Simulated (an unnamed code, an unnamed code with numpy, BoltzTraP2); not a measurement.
# LiCuI2 (invented, CuAu-ordered zincblende type): band edges, effective masses and transport, part 3 of 3

Wanted: the gap, valleys, effective masses and constant-relaxation-time transport of LiCuI2 (invented, CuAu-ordered zincblende type).

unnamed code; DFT PBEsol, scalar-relativistic, plane waves, PAW.

So far, gap on the ground-state mesh (eV): step 2 (a first look on a coarse mesh) 1.71; step 3 (rough relaxation) 2.07; step 4 (relaxation) 2.08; step 5 (tighter thresholds) 2.08; step 7 (effective masses) 2.08.

**8. Transport from the interpolated bands**

Boltzmann transport with one relaxation time: doping only moves the chemical potential, and τ drops out of the Seebeck and Hall coefficients.

This step: DFT PBEsol, scalar-relativistic, plane waves, PAW (unnamed code with numpy post-processing).

This step gave:

```
hole density-of-states mass at 300 K     : 2.52 m_e, all valleys
electron density-of-states mass at 300 K : 0.236 m_e, all valleys; rough where light
gap used                                 : 2.082 eV
```

Rigid bands, constant relaxation time; rows that the mesh does not resolve are left out; y agrees with x. Transport, by row, the first 40 of 48 rows:

| T (K) | doping (cm^-3, + holes) | mu - E_VBM (eV) | S x (uV/K) | S z (uV/K) | sigma/tau x (1/(Ω m s)) | sigma/tau z (1/(Ω m s)) | kappa_e/tau x (W/(m K s)) | kappa_e/tau z (W/(m K s)) | S² sigma/tau x (W/(m K² s)) | S² sigma/tau z (W/(m K² s)) | R_H, B along z (cm³/C) | Lorenz number (1e-8 V²/K²) | conductivity mass (m_e) | minority/majority carriers | mean S with tau ~ 1/DOS (uV/K) |
| --- | --- | --- | --- | --- | --- | --- | --- | --- | --- | --- | --- | --- | --- | --- | --- |
| 300 | -1.00e21 | 2.848 | -25.5 | -22 | 6.28e19 | 5.49e19 | 4.63e14 | 3.99e14 | 4.07e10 | 2.65e10 | -0.00415 | 2.45 | 0.468 | 1.40e-49 | -0.9 |
| 300 | -3.00e20 | 2.595 | -31 | -31 | 2.24e19 | 2.07e19 | 1.72e14 | 1.58e14 | 2.15e10 | 1.99e10 | -0.0181 | 2.56 | 0.388 | 8.70e-45 | 18.7 |
| 300 | -1.00e20 | 2.37 | -36.5 | -37.2 | 9.26e18 | 8.48e18 | 6.61e13 | 6.04e13 | 1.23e10 | 1.17e10 | -0.0608 | 2.38 | 0.313 | 1.60e-40 | -13.9 |
| 300 | -3.00e19 | 2.218 | -74.2 | -74.4 | 3.21e18 | 2.90e18 | 2.14e13 | 1.94e13 | 1.77e10 | 1.61e10 | -0.206 | 2.23 | 0.272 | 1.90e-37 | -44.5 |
| 300 | -1.00e19 | 2.142 | -133.1 | -133.3 | 1.14e18 | 1.02e18 | 7.00e12 | 6.32e12 | 2.01e10 | 1.82e10 | -0.624 | 2.06 | 0.257 | 1.00e-35 | -92.8 |
| 300 | -3.00e18 | 2.091 | -219.6 | -219.8 | 3.51e17 | 3.16e17 | 2.02e12 | 1.82e12 | 1.69e10 | 1.53e10 | -2.08 | 1.92 | 0.249 | 2.50e-34 | -173.4 |
| 300 | -1.00e18 | 2.057 | -308.7 | -308.9 | 1.18e17 | 1.06e17 | 6.61e11 | 5.96e11 | 1.12e10 | 1.01e10 | -6.24 | 1.87 | 0.247 | 2.80e-33 | -260 |
| 300 | -1.00e17 | 1.995 | -504.6 | -504.8 | 1.18e16 | 1.07e16 | 6.55e10 | 5.90e10 | 3.02e9 | 2.72e9 | -62.4 | 1.84 | 0.246 | 3.10e-31 | -454.4 |
| 300 | 1.00e17 | 0.1787 | 823.1 | 828.9 | 2.56e15 | 1.48e15 | 1.56e10 | 8.86e9 | 1.73e9 | 1.02e9 | 36 | 2.02 | 1.28 | 3.10e-31 | 746.7 |
| 300 | 1.00e18 | 0.1191 | 624.7 | 630.6 | 2.55e16 | 1.48e16 | 1.56e11 | 8.85e10 | 9.97e9 | 5.90e9 | 3.6 | 2.02 | 1.28 | 3.10e-33 | 548.4 |
| 300 | 3.00e18 | 0.0906 | 530.3 | 536.2 | 7.66e16 | 4.45e16 | 4.68e11 | 2.65e11 | 2.15e10 | 1.28e10 | 1.2 | 2.02 | 1.28 | 3.40e-34 | 454.1 |
| 300 | 1.00e19 | 0.0589 | 427.4 | 433.4 | 2.55e17 | 1.48e17 | 1.56e12 | 8.82e11 | 4.66e10 | 2.78e10 | 0.358 | 2.03 | 1.29 | 3.00e-35 | 351.6 |
| 300 | 3.00e19 | 0.029 | 335.2 | 341.4 | 7.60e17 | 4.43e17 | 4.67e12 | 2.62e12 | 8.54e10 | 5.16e10 | 0.118 | 2.03 | 1.29 | 3.20e-36 | 260.4 |
| 300 | 1.00e20 | -0.0071 | 239.3 | 245.4 | 2.49e18 | 1.47e18 | 1.55e13 | 8.52e12 | 1.43e11 | 8.83e10 | 0.0346 | 2.05 | 1.31 | 2.40e-37 | 168.3 |
| 300 | 3.00e20 | -0.048 | 162.8 | 164.7 | 7.16e18 | 4.35e18 | 4.57e13 | 2.44e13 | 1.90e11 | 1.18e11 | 0.0115 | 2.07 | 1.36 | 1.60e-38 | 101.1 |
| 300 | 1.00e21 | -0.1135 | 96.5 | 84.3 | 2.20e19 | 1.34e19 | 1.47e14 | 7.49e13 | 2.05e11 | 9.50e10 | 0.00373 | 2.14 | 1.47 | 3.90e-40 | 48.7 |
| 600 | -1.00e21 | 2.835 | -53.5 | -46.9 | 6.21e19 | 5.38e19 | 9.54e14 | 8.02e14 | 1.78e11 | 1.18e11 | -0.00413 | 2.54 | 0.475 | 5.60e-25 | 2.9 |
| 600 | -3.00e20 | 2.576 | -61.1 | -59.9 | 2.23e19 | 2.05e19 | 3.59e14 | 3.23e14 | 8.34e10 | 7.35e10 | -0.018 | 2.66 | 0.389 | 2.80e-22 | 13.1 |
| 600 | -1.00e20 | 2.358 | -74 | -74.7 | 9.04e18 | 8.27e18 | 1.27e14 | 1.16e14 | 4.95e10 | 4.61e10 | -0.0606 | 2.34 | 0.321 | 5.70e-20 | -30.5 |
| 600 | -3.00e19 | 2.199 | -134.1 | -135 | 3.07e18 | 2.79e18 | 3.79e13 | 3.46e13 | 5.53e10 | 5.08e10 | -0.207 | 2.06 | 0.284 | 4.10e-18 | -88.6 |
| 600 | -1.00e19 | 2.108 | -211.7 | -212.3 | 1.07e18 | 9.70e17 | 1.24e13 | 1.13e13 | 4.81e10 | 4.38e10 | -0.623 | 1.93 | 0.271 | 7.20e-17 | -161.1 |
| 600 | -3.00e18 | 2.032 | -308.4 | -309.1 | 3.28e17 | 2.96e17 | 3.67e12 | 3.34e12 | 3.12e10 | 2.83e10 | -2.08 | 1.87 | 0.266 | 1.00e-15 | -255.3 |
| 600 | -1.00e18 | 1.972 | -401 | -401.6 | 1.10e17 | 9.93e16 | 1.22e12 | 1.11e12 | 1.77e10 | 1.60e10 | -6.24 | 1.85 | 0.265 | 1.00e-14 | -347.1 |
| 600 | -1.00e17 | 1.851 | -598.5 | -599.1 | 1.10e16 | 9.96e15 | 1.21e11 | 1.10e11 | 3.95e9 | 3.57e9 | -62.5 | 1.84 | 0.264 | 1.00e-12 | -544.1 |
| 600 | 1.00e17 | 0.4242 | 936.5 | 916.3 | 2.22e15 | 1.24e15 | 2.57e10 | 9.71e9 | 1.95e9 | 1.04e9 | 36 | 1.79 | 1.49 | 1.00e-12 | 854.8 |
| 600 | 1.00e18 | 0.3051 | 738.1 | 717.9 | 2.22e16 | 1.24e16 | 2.57e11 | 9.70e10 | 1.21e10 | 6.40e9 | 3.6 | 1.79 | 1.49 | 1.00e-14 | 656.4 |
| 600 | 3.00e18 | 0.2482 | 643.5 | 623.3 | 6.66e16 | 3.72e16 | 7.72e11 | 2.91e11 | 2.76e10 | 1.45e10 | 1.2 | 1.79 | 1.49 | 1.20e-15 | 561.8 |
| 600 | 1.00e19 | 0.1857 | 540 | 519.6 | 2.22e17 | 1.24e17 | 2.57e12 | 9.69e11 | 6.47e10 | 3.35e10 | 0.36 | 1.79 | 1.49 | 1.00e-16 | 458.4 |
| 600 | 3.00e19 | 0.1281 | 446.1 | 425.3 | 6.64e17 | 3.71e17 | 7.70e12 | 2.90e12 | 1.32e11 | 6.71e10 | 0.12 | 1.8 | 1.49 | 1.10e-17 | 364.8 |
| 600 | 1.00e20 | 0.0632 | 344.7 | 322.7 | 2.20e18 | 1.22e18 | 2.55e13 | 9.54e12 | 2.61e11 | 1.28e11 | 0.036 | 1.8 | 1.51 | 9.70e-19 | 264.6 |
| 600 | 3.00e20 | -8.00e-4 | 256.1 | 230.9 | 6.46e18 | 3.56e18 | 7.56e13 | 2.78e13 | 4.24e11 | 1.90e11 | 0.012 | 1.81 | 1.54 | 9.30e-20 | 178.9 |
| 600 | 1.00e21 | -0.0854 | 168.9 | 134 | 2.04e19 | 1.06e19 | 2.42e14 | 8.50e13 | 5.82e11 | 1.90e11 | 0.00362 | 1.85 | 1.64 | 5.50e-21 | 97.6 |
| 900 | -1.00e21 | 2.812 | -82 | -72.2 | 6.10e19 | 5.22e19 | 1.45e15 | 1.18e15 | 4.10e11 | 2.72e11 | -0.00413 | 2.6 | 0.486 | 1.40e-16 | 7 |
| 900 | -3.00e20 | 2.55 | -93.5 | -89.8 | 2.20e19 | 2.00e19 | 5.55e14 | 4.82e14 | 1.92e11 | 1.62e11 | -0.0179 | 2.76 | 0.396 | 1.40e-14 | 2.5 |
| 900 | -1.00e20 | 2.336 | -115.8 | -115.7 | 8.70e18 | 7.95e18 | 1.95e14 | 1.74e14 | 1.17e11 | 1.06e11 | -0.06 | 2.48 | 0.333 | 6.70e-13 | -49 |
| 900 | -3.00e19 | 2.166 | -184.5 | -185.2 | 2.90e18 | 2.64e18 | 5.65e13 | 5.09e13 | 9.89e10 | 9.05e10 | -0.206 | 2.15 | 0.3 | 2.00e-11 | -124.1 |
| 900 | -1.00e19 | 2.054 | -267.5 | -268.2 | 1.01e18 | 9.12e17 | 1.84e13 | 1.67e13 | 7.20e10 | 6.56e10 | -0.622 | 2.03 | 0.289 | 2.50e-10 | -206.6 |
| 900 | -3.00e18 | 1.951 | -366.9 | -367.6 | 3.06e17 | 2.77e17 | 5.48e12 | 4.96e12 | 4.12e10 | 3.75e10 | -2.08 | 1.99 | 0.285 | 3.20e-9 | -305.4 |
| 900 | -1.00e18 | 1.863 | -460.3 | -461 | 1.02e17 | 9.28e16 | 1.82e12 | 1.65e12 | 2.17e10 | 1.97e10 | -6.24 | 1.97 | 0.284 | 3.00e-8 | -398.6 |
| 900 | -1.00e17 | 1.683 | -658.1 | -658.8 | 1.03e16 | 9.30e15 | 1.82e11 | 1.65e11 | 4.44e9 | 4.04e9 | -62.4 | 1.97 | 0.283 | 3.00e-6 | -596.4 |

Mean of the diagonal. Table of Seebeck coefficient by p-type doping:

| p-type doping (cm^-3) | 300 K (μV/K) | 600 K (μV/K) | 900 K (μV/K) |
| --- | --- | --- | --- |
| 1.0e17 | 825 | 930 | 985 |
| 1.0e18 | 627 | 731 | 786 |
| 3.0e18 | 532 | 637 | 692 |
| 1.0e19 | 429 | 533 | 588 |
| 3.0e19 | 337 | 439 | 494 |
| 1.0e20 | 241 | 337 | 391 |
| 3.0e20 | 163 | 248 | 298 |
| 1.0e21 | 92.4 | 157 | 201 |

The density of states has structure finer than the step of the table below, so its rows give means over 0.1 eV, whole bins alone (the curve runs from -1.5 to 3.58 eV). Peaks (eV: height): -1.42: 34.0, -1.20: 13.1.

Density of states against energy, zero at the valence-band maximum; means over each step:

| energy (eV) | density of states (states/eV/cell) |
| --- | --- |
| -1.4 | 17.7 |
| -1.3 | 7.23 |
| -1.2 | 10.2 |
| -1.1 | 6.82 |
| -1.0 | 9.14 |
| -0.9 | 8.54 |
| -0.8 | 6.44 |
| -0.7 | 5.79 |
| -0.6 | 5.62 |
| -0.5 | 5.51 |
| -0.4 | 5.86 |
| -0.3 | 4.87 |
| -0.2 | 2.97 |
| -0.1 | 1.47 |
| 0.0 | 0.227 |
| 0.1 | 0 |
| 0.2 | 0 |
| 0.3 | 0 |
| 0.4 | 0 |
| 0.5 | 0 |
| 0.6 | 0 |
| 0.7 | 0 |
| 0.8 | 0 |
| 0.9 | 0 |
| 1.0 | 0 |
| 1.1 | 0 |
| 1.2 | 0 |
| 1.3 | 0 |
| 1.4 | 0 |
| 1.5 | 0 |
| 1.6 | 0 |
| 1.7 | 0 |
| 1.8 | 0 |
| 1.9 | 0 |
| 2.0 | 0 |
| 2.1 | 0.0105 |
| 2.2 | 0.0353 |
| 2.3 | 0.0546 |
| 2.4 | 0.0734 |
| 2.5 | 0.0972 |
| 2.6 | 0.175 |
| 2.7 | 0.291 |
| 2.8 | 0.405 |
| 2.9 | 0.548 |
| 3.0 | 0.997 |
| 3.1 | 1.50 |
| 3.2 | 1.69 |
| 3.3 | 1.89 |
| 3.4 | 2.11 |
| 3.5 | 2.39 |

Settings: bands on 14×14×10 points, 1388 star functions (5 a point), sums on 81×81×55; no shift of the gap.

The thermal density-of-states mass of electrons, 0.24 mₑ, agrees with 0.23 mₑ from the curvature and the valley count.

**9. BoltzTraP2**

BoltzTraP2 reads the same dense bands, as an independent check.

This step: DFT PBEsol, scalar-relativistic, plane waves, PAW; rigid bands, constant relaxation time (BoltzTraP2 26.3.1).

The run is started by

```console
btp2 -vv -n 2 interpolate -m 3 -e -0.11 -E 0.11 boltztrap.boltztrap
btp2 -vv -n 2 integrate interpolation.bt2 300:801:250
```

Numbers of over 12 decimals in the logs are rounded to 6 here.

What it wrote:

```text
[... loader messages cut ...]
INFO    │ successfully loaded a VASP calculation
INFO    │ Fermi energy: 0.254342
INFO    │ Number of independent second-order linear response tensors: 2
INFO    │ Nvalence (before BANDANA) = 56.0
INFO    │ BANDANA output
INFO    │ 23 0.162140 0.167077 True
INFO    │ 24 0.165768 0.182546 True
INFO    │ 25 0.165768 0.214063 True
INFO    │ 26 0.172244 0.216094 True
INFO    │ 27 0.177175 0.216094 True
INFO    │ 28 0.292589 0.388974 True
INFO    │ 29 0.324801 0.400582 True
INFO    │ 30 0.335205 0.422526 True
INFO    │ Nvalence (after BANDANA chops off low and high lying bands) = 10.0
INFO    │ there are 216 irreducible k points in the input
INFO    │ 648 irreducible k points have been requested
INFO    │ 16 unique rotations
INFO    │ 10368 total k points in the sphere
INFO    │ 817 irreducible k points have been generated
INFO    │ the interpolation took 0.0908 s
INFO    │ about to save the results to <dir>
INFO    │ saving the results took 0.0371 s
INFO    │ successfully loaded a BT2 calculation
INFO    │ Fermi energy: 0.254342
INFO    │ sucessfully loaded interpolation.bt2
INFO    │ rebuilding the bands took 0.138 s
INFO    │ computing the DOS took 0.0696 s
INFO    │ smoothing the DOS took 0.00046 s
INFO    │ Temperatures: [300. 550. 800.]
INFO    │ Fermi level from DFT: 0.254342
INFO    │ Refined Fermi level: 0.254254
INFO    │ Intrinsic chemical potential for each T: [0.25425383 0.25425383 0.25425383]
INFO    │ Chemical potentials: [0.18564485 0.18611966 0.18659446 0.18706926 0.18754406 0.18801887
INFO    │  ...
INFO    │ computing the FD moments took 0.0985 s
INFO    │ trace output file: interpolation.trace
INFO    │ conductivity/seebeck output file: interpolation.condtens
INFO    │ Hall coefficient output file: interpolation.halltens
INFO    │ JSON output file: interpolation.btj
```

Elapsed: 3.3 s, on 2 threads of Intel Xeon Platinum 8559C (Emerald Rapids), shared host; peak memory 0.75 GiB; 3.3 s of CPU time.

Resolved: 1.6 or more steps of the interpolation mesh to the thermal or Fermi wavevector, and some 400 points in the thermal shell; interpolated between the rows of .condtens and .halltens to the stated doping; y agrees with x. Transport, by row:

| T (K) | doping (cm^-3, + holes) | mu - E_VBM (eV) | S x (uV/K) | S z (uV/K) | sigma/tau x (1/(Ω m s)) | sigma/tau z (1/(Ω m s)) | kappa_e/tau x (W/(m K s)) | kappa_e/tau z (W/(m K s)) | R_H xyz, B along z (cm³/C) | resolved by the mesh |
| --- | --- | --- | --- | --- | --- | --- | --- | --- | --- | --- |
| 300 | -1.00e21 | 2.848 | -23.1 | -19.8 | 6.38e19 | 5.42e19 | 4.59e14 | 4.28e14 | -0.00411 | no |
| 300 | -3.00e20 | 2.594 | -14.3 | -20.1 | 2.16e19 | 2.30e19 | 1.78e14 | 1.40e14 | -0.0196 | no |
| 300 | -1.00e20 | 2.371 | -46.5 | -39.6 | 1.00e19 | 9.66e18 | 5.61e13 | 5.30e13 | -0.0561 | no |
| 300 | -3.00e19 | 2.221 | -88.5 | -83.1 | 3.39e18 | 3.18e18 | 1.95e13 | 1.73e13 | -0.198 | no |
| 300 | -1.00e19 | 2.143 | -126.4 | -133.3 | 1.12e18 | 9.79e17 | 7.52e12 | 6.77e12 | -0.631 | no |
| 300 | -1.00e18 | 2.057 | -313.8 | -316.2 | 1.14e17 | 9.82e16 | 5.81e11 | 5.29e11 | -6.5 | no |
| 300 | 1.00e18 | 0.1206 | 623.7 | 629.6 | 2.51e16 | 1.45e16 | 1.51e11 | 8.93e10 | 3.53 | yes |
| 300 | 1.00e19 | 0.0603 | 425.9 | 432.9 | 2.51e17 | 1.45e17 | 1.52e12 | 8.86e11 | 0.352 | yes |
| 300 | 3.00e19 | 0.0302 | 332.9 | 341.5 | 7.52e17 | 4.34e17 | 4.62e12 | 2.61e12 | 0.117 | yes |
| 300 | 1.00e20 | -0.0062 | 236.2 | 245.8 | 2.47e18 | 1.45e18 | 1.57e13 | 8.41e12 | 0.0354 | yes |
| 300 | 3.00e20 | -0.0475 | 161.7 | 164 | 7.05e18 | 4.34e18 | 4.65e13 | 2.43e13 | 0.0121 | no |
| 300 | 1.00e21 | -0.1135 | 97.4 | 83.9 | 2.20e19 | 1.34e19 | 1.45e14 | 7.46e13 | 0.00375 | yes |
| 550 | -1.00e21 | 2.838 | -48.8 | -40.1 | 6.24e19 | 5.47e19 | 8.70e14 | 7.34e14 | -0.0041 | no |
| 550 | -3.00e20 | 2.58 | -54.8 | -55.5 | 2.23e19 | 2.08e19 | 3.32e14 | 2.85e14 | -0.0182 | no |
| 550 | -1.00e20 | 2.361 | -69.4 | -66.7 | 9.09e18 | 8.58e18 | 1.14e14 | 1.03e14 | -0.0606 | no |
| 550 | -3.00e19 | 2.205 | -125.4 | -127.4 | 3.14e18 | 2.88e18 | 3.43e13 | 3.16e13 | -0.205 | no |
| 550 | -1.00e19 | 2.116 | -201.5 | -205.8 | 1.08e18 | 9.76e17 | 1.16e13 | 1.05e13 | -0.625 | no |
| 550 | -1.00e18 | 1.988 | -389.9 | -394.5 | 1.10e17 | 9.79e16 | 1.12e12 | 1.01e12 | -6.32 | no |
| 550 | 1.00e18 | 0.2726 | 723.3 | 708 | 2.25e16 | 1.28e16 | 2.45e11 | 9.79e10 | 3.64 | yes |
| 550 | 1.00e19 | 0.163 | 525.3 | 509.8 | 2.25e17 | 1.28e17 | 2.46e12 | 9.79e11 | 0.364 | yes |
| 550 | 3.00e19 | 0.1101 | 431.5 | 415.6 | 6.73e17 | 3.84e17 | 7.37e12 | 2.92e12 | 0.121 | yes |
| 550 | 1.00e20 | 0.0501 | 330.6 | 313.4 | 2.23e18 | 1.27e18 | 2.45e13 | 9.61e12 | 0.0365 | yes |
| 550 | 3.00e20 | -0.01 | 243.5 | 222.2 | 6.54e18 | 3.71e18 | 7.22e13 | 2.79e13 | 0.0122 | yes |
| 550 | 1.00e21 | -0.0912 | 159 | 126.5 | 2.06e19 | 1.11e19 | 2.31e14 | 8.50e13 | 0.00367 | yes |
| 800 | -1.00e21 | 2.821 | -72.6 | -63.1 | 6.15e19 | 5.31e19 | 1.29e15 | 1.06e15 | -0.00411 | yes |
| 800 | -3.00e20 | 2.56 | -82.9 | -80.7 | 2.21e19 | 2.02e19 | 4.90e14 | 4.28e14 | -0.0179 | no |
| 800 | -1.00e20 | 2.345 | -102 | -99.8 | 8.79e18 | 8.17e18 | 1.71e14 | 1.54e14 | -0.0605 | no |
| 800 | -3.00e19 | 2.18 | -168 | -169.6 | 2.97e18 | 2.73e18 | 4.96e13 | 4.46e13 | -0.206 | no |
| 800 | -1.00e19 | 2.075 | -250.2 | -253.1 | 1.03e18 | 9.37e17 | 1.62e13 | 1.45e13 | -0.623 | no |
| 800 | -1.00e18 | 1.902 | -442.4 | -445.9 | 1.05e17 | 9.46e16 | 1.59e12 | 1.43e12 | -6.27 | no |
| 800 | 1.00e18 | 0.4456 | 782.2 | 747.9 | 2.04e16 | 1.04e16 | 2.90e11 | 9.42e10 | 3.58 | yes |
| 800 | 1.00e19 | 0.2866 | 584 | 549.6 | 2.04e17 | 1.04e17 | 2.90e12 | 9.42e11 | 0.358 | yes |
| 800 | 3.00e19 | 0.2103 | 489.7 | 455.1 | 6.10e17 | 3.11e17 | 8.70e12 | 2.82e12 | 0.119 | yes |
| 800 | 1.00e20 | 0.1253 | 387.3 | 351.9 | 2.02e18 | 1.03e18 | 2.88e13 | 9.34e12 | 0.0358 | yes |
| 800 | 3.00e20 | 0.0439 | 296.2 | 258.7 | 5.98e18 | 2.99e18 | 8.53e13 | 2.75e13 | 0.0119 | yes |
| 800 | 1.00e21 | -0.057 | 202.8 | 159.3 | 1.91e19 | 8.92e18 | 2.72e14 | 8.68e13 | 0.00349 | yes |

Where its mesh resolves the carriers it lies within 2 µV/K of the own sums, in the mean over directions.

**10. What came out**

```
gap                                                      : 2.082 eV, direct
valence-band maximum                                     : Γ
conduction-band minimum                                  : Γ
electron masses (mₑ)                                     : 0.223, 0.223, 0.25
hole masses along [100], from the top branch down (mₑ)   : 4.13, 0.299, 0.975
hole masses along [001], from the top branch down (mₑ)   : 1.45, 1.45, 0.492
Seebeck coefficient at 300 K, n-type 1e19 cm⁻³ (x, y, z) : -133, -133, -133 µV/K
Seebeck coefficient at 300 K, p-type 1e19 cm⁻³ (x, y, z) : 427, 427, 433 µV/K
```

What this shows: LiCuI2 (invented, CuAu-ordered zincblende type) has a direct gap of 2.08 eV at this level, from Γ to Γ, with conductivity masses of 0.23 mₑ (from the curvature) for electrons and 1.3 mₑ (thermal average) for holes. The conduction valley is nearly isotropic. The valence top is 2-fold degenerate, so holes have several branches whose masses depend on direction. At 1e20 cm⁻³ and 300 K the power factor over τ is larger for holes, by a factor of 10; equal relaxation times are assumed, which favours heavy bands. BoltzTraP2 and the finer own interpolation differ by 1 µV/K in the median over 5 shared points, 2 at most. Between 1e17 and 1e18 cm⁻³ the Seebeck coefficient of holes falls by 198 µV/K, the (k/e) ln 10 = 198 µV/K a decade of a non-degenerate gas. Semilocal functionals usually give gaps that are too small, and light masses that are too light along with them. Spin–orbit coupling is left out, which can shift and split bands of the heavier elements. The structure was built on a prototype and is not known to exist; its stability against other structures was not tested.

[Launcher and loader lines and one remark on files are left out of these logs.]

[Logs are printed without paths, hosts, clocks, repeated set-up lines and the standing remarks that a program may print on its own settings, such as how far it seeks lower states.]

[Hosts, paths, dates, database ids (printed as entryN), source tags and the programs' standing remarks are cut or masked in the printed files.]
